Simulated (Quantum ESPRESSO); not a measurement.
# Band extrema and thermoelectric coefficients of SiC (3C polytype, cell built by hand)

Wanted: the gap, valleys, effective masses and constant-relaxation-time transport of SiC (3C polytype, cell built by hand).

Program: Quantum ESPRESSO 7.5. Level of theory: DFT PBEsol, scalar-relativistic, plane waves, GBRV ultrasoft pseudopotentials. Results are calculated unless marked as measured.

### 1. Starting point

The structure is cubic, space group F-43m (No. 216). The conventional cell has a = 4.357 Å, b = 4.357 Å, c = 4.357 Å, α = 90.00°, β = 90.00°, γ = 90.00°. Nearest to Si lie 4 C at 1.89 Å. Nearest to C lie 4 Si at 1.89 Å. Farther neighbours are not listed.

### 2. A first look on a coarse mesh

A coarse mesh with broad smearing shows cheaply whether there is a gap and how far the cell is from rest. The later settings follow from it.

probe.in

```
 &control
    calculation='scf',
    prefix='x',
    outdir='./tmp',
    pseudo_dir='./pseudo',
    tprnfor=.true.,
    tstress=.true.,
    verbosity='high',
 /
 &system
    ibrav=0,
    nat=2,
    ntyp=2,
    ecutwfc=45.0,
    ecutrho=270.0,
    occupations='smearing',
    smearing='gaussian',
    degauss=0.01,
 /
 &electrons
    conv_thr=1.0d-07,
    mixing_beta=0.7,
    electron_maxstep=100,
 /
ATOMIC_SPECIES
 Si     28.0850  Si.upf
 C      12.0110  C.upf
CELL_PARAMETERS angstrom
     0.000000000    2.178596000    2.178596000
     2.178596000    0.000000000    2.178596000
     2.178596000    2.178596000    0.000000000
ATOMIC_POSITIONS crystal
 Si     0.000000000   0.000000000   0.000000000
 C      0.750000000   0.750000000   0.750000000
K_POINTS automatic
 8 8 8 0 0 0
```

Launch:

```
$ OMP_NUM_THREADS=1 mpirun -n 4 pw.x -nk 4 -in probe.in > probe.out
```

Output:

```text
Program PWSCF v.7.5

     This program is part of the open-source Quantum ESPRESSO suite
     for quantum simulation of materials; please cite
         "P. Giannozzi et al., J. Phys.:Condens. Matter 21 395502 (2009);
         "P. Giannozzi et al., J. Phys.:Condens. Matter 29 465901 (2017);
         "P. Giannozzi et al., J. Chem. Phys. 152 154105 (2020);
     in publications or presentations arising from this work. More details at

     Message from routine setup:
     using ibrav=0 with symmetry is DISCOURAGED, use correct ibrav instead

     G-vector sticks info
     --------------------
     sticks:   dense  smooth     PW     G-vecs:    dense   smooth      PW
     Sum         637     421    139                10417     5769    1067

     Using Slab Decomposition

     bravais-lattice index     =            0
     lattice parameter (alat)  =       5.8222  a.u.
     unit-cell volume          =     139.5586 (a.u.)^3
     number of atoms/cell      =            2
     number of atomic types    =            2
     number of electrons       =         8.00
     number of Kohn-Sham states=            8
     kinetic-energy cutoff     =      45.0000  Ry
     charge density cutoff     =     270.0000  Ry
     scf convergence threshold =      1.0E-07
     mixing beta               =       0.7000
     number of iterations used =            8  plain     mixing
     Exchange-correlation= SLA  PW   PSX  PSC
                           (   1   4  10   8   0   0   0)

     celldm(1)=   5.822246  celldm(2)=   0.000000  celldm(3)=   0.000000
     celldm(4)=   0.000000  celldm(5)=   0.000000  celldm(6)=   0.000000

     crystal axes: (cart. coord. in units of alat)
               a(1) = (   0.000000   0.707107   0.707107 )
               a(2) = (   0.707107   0.000000   0.707107 )
               a(3) = (   0.707107   0.707107   0.000000 )

     reciprocal axes: (cart. coord. in units 2 pi/alat)
               b(1) = ( -0.707107  0.707107  0.707107 )
               b(2) = (  0.707107 -0.707107  0.707107 )
               b(3) = (  0.707107  0.707107 -0.707107 )

     PseudoPot. # 1 for Si read from file:
     ./pseudo/Si.upf
     Pseudo is Ultrasoft + core correction, Zval =  4.0
     Using radial grid of  899 points,  6 beta functions with:
                l(1) =   0
                l(2) =   0
                l(3) =   1
                l(4) =   1
                l(5) =   2
                l(6) =   2
     Q(r) pseudized with  8 coefficients,  rinner =    0.900   0.900   0.900
                                                       0.900   0.900

     PseudoPot. # 2 for C  read from file:
     ./pseudo/C.upf
     Pseudo is Ultrasoft + core correction, Zval =  4.0
     Using radial grid of  721 points,  4 beta functions with:
                l(1) =   0
                l(2) =   0
                l(3) =   1
                l(4) =   1
     Q(r) pseudized with  8 coefficients,  rinner =    1.100   1.100   1.100

     atomic species   valence    mass     pseudopotential
     Si                4.00    28.08500     Si( 1.00)
     C                 4.00    12.01100     C ( 1.00)

     24 Sym. Ops. (no inversion) found

                                    s                        frac. trans.

      isym =  1     identity

 cryst.   s( 1) = (     1          0          0      )
                  (     0          1          0      )
                  (     0          0          1      )

 cart.    s( 1) = (  1.0000000 -0.0000000  0.0000000 )
                  ( -0.0000000  1.0000000  0.0000000 )
                  ( -0.0000000  0.0000000  1.0000000 )

      isym =  2     180 deg rotation - cart. axis [0,0,1]

 cryst.   s( 2) = (     0          1         -1      )
                  (     1          0         -1      )
                  (     0          0         -1      )

 cart.    s( 2) = ( -1.0000000  0.0000000  0.0000000 )
                  (  0.0000000 -1.0000000  0.0000000 )
                  (  0.0000000 -0.0000000  1.0000000 )

      isym =  3     180 deg rotation - cart. axis [0,1,0]

 cryst.   s( 3) = (     0         -1          1      )
                  (     0         -1          0      )
                  (     1         -1          0      )

 cart.    s( 3) = ( -1.0000000 -0.0000000 -0.0000000 )
                  (  0.0000000  1.0000000 -0.0000000 )
                  (  0.0000000  0.0000000 -1.0000000 )

      isym =  4     180 deg rotation - cart. axis [1,0,0]

 cryst.   s( 4) = (    -1          0          0      )
                  (    -1          0          1      )
                  (    -1          1          0      )

 cart.    s( 4) = (  1.0000000  0.0000000 -0.0000000 )
                  ( -0.0000000 -1.0000000 -0.0000000 )
                  ( -0.0000000 -0.0000000 -1.0000000 )

      isym =  5     120 deg rotation - cart. axis [-1,-1,-1]

 cryst.   s( 5) = (     0          0          1      )
[...]
cart.    s( 5) = (  0.0000000  1.0000000 -0.0000000 )
[...]
isym =  6     120 deg rotation - cart. axis [-1,1,1]

 cryst.   s( 6) = (     1         -1          0      )
[...]
cart.    s( 6) = ( -0.0000000 -1.0000000 -0.0000000 )
[...]
isym =  7     120 deg rotation - cart. axis [1,1,-1]

 cryst.   s( 7) = (    -1          1          0      )
[...]
cart.    s( 7) = ( -0.0000000  1.0000000  0.0000000 )
[...]
isym =  8     120 deg rotation - cart. axis [1,-1,1]

 cryst.   s( 8) = (     0          0         -1      )
[...]
cart.    s( 8) = (  0.0000000 -1.0000000  0.0000000 )
[...]
isym =  9     120 deg rotation - cart. axis [1,1,1]

 cryst.   s( 9) = (     0          1          0      )
[...]
cart.    s( 9) = ( -0.0000000  0.0000000  1.0000000 )
[...]
isym = 10     120 deg rotation - cart. axis [-1,1,-1]

 cryst.   s(10) = (    -1          0          1      )
[...]
cart.    s(10) = (  0.0000000 -0.0000000  1.0000000 )
[...]
isym = 11     120 deg rotation - cart. axis [1,-1,-1]

 cryst.   s(11) = (     1          0         -1      )
[...]
cart.    s(11) = (  0.0000000  0.0000000 -1.0000000 )
[...]
isym = 12     120 deg rotation - cart. axis [-1,-1,1]

 cryst.   s(12) = (     0         -1          0      )
[...]
cart.    s(12) = ( -0.0000000 -0.0000000 -1.0000000 )
[...]
isym = 13     inv. 180 deg rotation - cart. axis [1,1,0]

[...]
k = 0.3536 0.1768-0.1768 (   703 PWs)   bands (ev):

    -3.6815   3.3667   7.8100   7.8604  14.7182  16.9329  18.1376  18.7779

     occupation numbers
     1.0000   1.0000   1.0000   1.0000   0.0000   0.0000   0.0000   0.0000

          k =-0.2652-0.4419 0.4419 (   712 PWs)   bands (ev):

[...]
occupation numbers
[...]
k =-0.1768-0.3536 0.3536 (   714 PWs)   bands (ev):

[...]
occupation numbers
[...]
k =-0.0884-0.2652 0.2652 (   715 PWs)   bands (ev):

[...]
occupation numbers
[...]
k = 0.0000-0.1768 0.1768 (   706 PWs)   bands (ev):

[...]
occupation numbers
[...]
k = 0.3536 0.0000 0.0000 (   713 PWs)   bands (ev):

[...]
occupation numbers
[...]
k = 0.4419 0.0884-0.0884 (   710 PWs)   bands (ev):

[...]
occupation numbers
[...]
k =-0.1768-0.5303 0.5303 (   711 PWs)   bands (ev):

[...]
occupation numbers
[...]
k =-0.0884-0.4419 0.4419 (   707 PWs)   bands (ev):

[...]
occupation numbers
[...]
k = 0.0000-0.3536 0.3536 (   708 PWs)   bands (ev):

[...]
k = 0.5303-0.0000 0.0000 (   709 PWs)   bands (ev):

[...]
k =-0.0884-0.6187 0.6187 (   712 PWs)   bands (ev):

[...]
k = 0.0000-0.5303 0.5303 (   718 PWs)   bands (ev):

[...]
k =-0.7071 0.0000 0.0000 (   724 PWs)   bands (ev):

[...]
k = 0.3536 0.1768 0.0000 (   708 PWs)   bands (ev):

[...]
occupation numbers
[...]
k =-0.2652-0.4419 0.6187 (   711 PWs)   bands (ev):

[...]
occupation numbers
[...]
k =-0.1768-0.3536 0.5303 (   714 PWs)   bands (ev):

[...]
occupation numbers
[...]
k =-0.1768-0.5303 0.7071 (   712 PWs)   bands (ev):

[...]
occupation numbers
[...]
k =-0.0884-0.4419 0.6187 (   713 PWs)   bands (ev):

    -1.1570   2.2452   4.3592   5.9722  13.6519  17.4108  19.1658  21.5101

     occupation numbers
     1.0000   1.0000   1.0000   1.0000   0.0000   0.0000   0.0000   0.0000

          k = 0.0000-0.3536 0.5303 (   712 PWs)   bands (ev):

    -1.5191   2.5526   4.0893   6.5451  14.3463  17.7013  19.1286  20.7877

     occupation numbers
     1.0000   1.0000   1.0000   1.0000   0.0000   0.0000   0.0000   0.0000

          k =-0.7071 0.1768-0.0000 (   714 PWs)   bands (ev):

    -0.8304   1.8845   5.2967   5.3149  12.3719  15.3123  21.2841  22.6339

     occupation numbers
     1.0000   1.0000   1.0000   1.0000   0.0000   0.0000   0.0000   0.0000

          k =-0.7071 0.3536 0.0000 (   724 PWs)   bands (ev):

    -0.7040   2.3647   4.3551   4.6584  14.5312  18.7821  18.8260  19.0400

     occupation numbers
     1.0000   1.0000   1.0000   1.0000   0.0000   0.0000   0.0000   0.0000

     the Fermi energy is    10.0486 ev

!    total energy              =     -21.07381095 Ry
     estimated scf accuracy    <       0.00000006 Ry
     smearing contrib. (-TS)   =      -0.00000000 Ry
     internal energy E=F+TS    =     -21.07381095 Ry

     The total energy is F=E-TS. E is the sum of the following terms:
     one-electron contribution =       5.61539641 Ry
     hartree contribution      =       2.29501197 Ry
     xc contribution           =      -8.04911606 Ry
     ewald contribution        =     -20.93510327 Ry

     convergence has been achieved in   6 iterations

     Forces acting on atoms (cartesian axes, Ry/au):

     atom    1 type  1   force =    -0.00000000   -0.00000000    0.00000000
     atom    2 type  2   force =     0.00000000    0.00000000    0.00000000
     The non-local contrib.  to forces
     atom    1 type  1   force =     0.00000000    0.00000000    0.00000000
     atom    2 type  2   force =    -0.00000000   -0.00000000    0.00000000
     The ionic contribution  to forces
     atom    1 type  1   force =     0.00000000    0.00000000    0.00000000
     atom    2 type  2   force =    -0.00000000    0.00000000    0.00000000
     The local contribution  to forces
     atom    1 type  1   force =     0.00000000    0.00000000    0.00000000
     atom    2 type  2   force =    -0.00000000   -0.00000000   -0.00000000
     The core correction contribution to forces
     atom    1 type  1   force =     0.00000000    0.00000000   -0.00000000
     atom    2 type  2   force =    -0.00000000   -0.00000000   -0.00000000
     The Hubbard contrib.    to forces
     atom    1 type  1   force =     0.00000000    0.00000000    0.00000000
     atom    2 type  2   force =     0.00000000    0.00000000    0.00000000
     The SCF correction term to forces
     atom    1 type  1   force =     0.00000000   -0.00000000   -0.00000000
     atom    2 type  2   force =    -0.00000000   -0.00000000   -0.00000000

     Total force =     0.000000     Total SCF correction =     0.000000

     Computing stress (Cartesian axis) and pressure

          total   stress  (Ry/bohr**3)                   (kbar)     P=       -1.02
  -0.00000693  -0.00000000  -0.00000000           -1.02       -0.00       -0.00
  -0.00000000  -0.00000693   0.00000000           -0.00       -1.02        0.00
  -0.00000000   0.00000000  -0.00000693           -0.00        0.00       -1.02

     kinetic stress (kbar)   6942.55      0.00     -0.00
                                0.00   6942.55     -0.00
                               -0.00     -0.00   6942.55

     local   stress (kbar)  -1001.83     -0.00     -0.00
                               -0.00  -1001.83     -0.00
                               -0.00     -0.00  -1001.83

     nonloc. stress (kbar)   2808.08     -0.00      0.00
                                0.00   2808.08      0.00
                                0.00      0.00   2808.08

     hartree stress (kbar)    806.37     -0.00      0.00
                               -0.00    806.37      0.00
                                0.00      0.00    806.37

     exc-cor stress (kbar)   -121.23      0.00     -0.00
                                0.00   -121.23     -0.00
                               -0.00     -0.00   -121.23

     corecor stress (kbar)  -2079.25      0.00      0.00
                                0.00  -2079.25     -0.00
                                0.00     -0.00  -2079.25

     ewald   stress (kbar)  -7355.71      0.00      0.00
                                0.00  -7355.71      0.00
                                0.00      0.00  -7355.71

     hubbard stress (kbar)      0.00      0.00      0.00
                                0.00      0.00      0.00
                                0.00      0.00      0.00

     DFT-D   stress (kbar)      0.00      0.00      0.00
[...]
XDM     stress (kbar)      0.00      0.00      0.00
[...]
dft-nl  stress (kbar)      0.00      0.00      0.00
                                0.00      0.00      0.00
                                0.00      0.00      0.00

     TS-vdW  stress (kbar)      0.00      0.00      0.00
                                0.00      0.00      0.00
                                0.00      0.00      0.00

     MDB     stress (kbar)      0.00      0.00      0.00
                                0.00      0.00      0.00
                                0.00      0.00      0.00

     3D-RISM stress (kbar)      0.00      0.00      0.00
                                0.00      0.00      0.00
                                0.00      0.00      0.00

     Writing all to output data dir ./tmp/x.save/ :
     XML data file, charge density, pseudopotentials, collected wavefunctions

   JOB DONE.
```

Run time: 1.4 s. Hardware: 4 MPI ranks of Arm Neoverse V2, shared host; peak memory 0.08 GiB.

This step gave:

```
free energy                  : -286.7238 eV
energy per atom              : -143.3619 eV
volume per atom              : 10.34 Å³
pressure                     : -0.1020 GPa
gap on the ground-state mesh : 1.244 eV
```

The cell starts near rest (-0.1 GPa), and the mesh shows a gap of 1.24 eV.

(Continued in part 2 of 5.)

[Launcher and loader lines and one remark on files are left out of these logs.]

[Logs are printed without paths, hosts, clocks, repeated set-up lines and the standing remarks that a program may print on its own settings, such as how far it seeks lower states.]

[Hosts, paths, dates, database ids (printed as entryN), source tags and the programs' standing remarks are cut or masked in the printed files.]
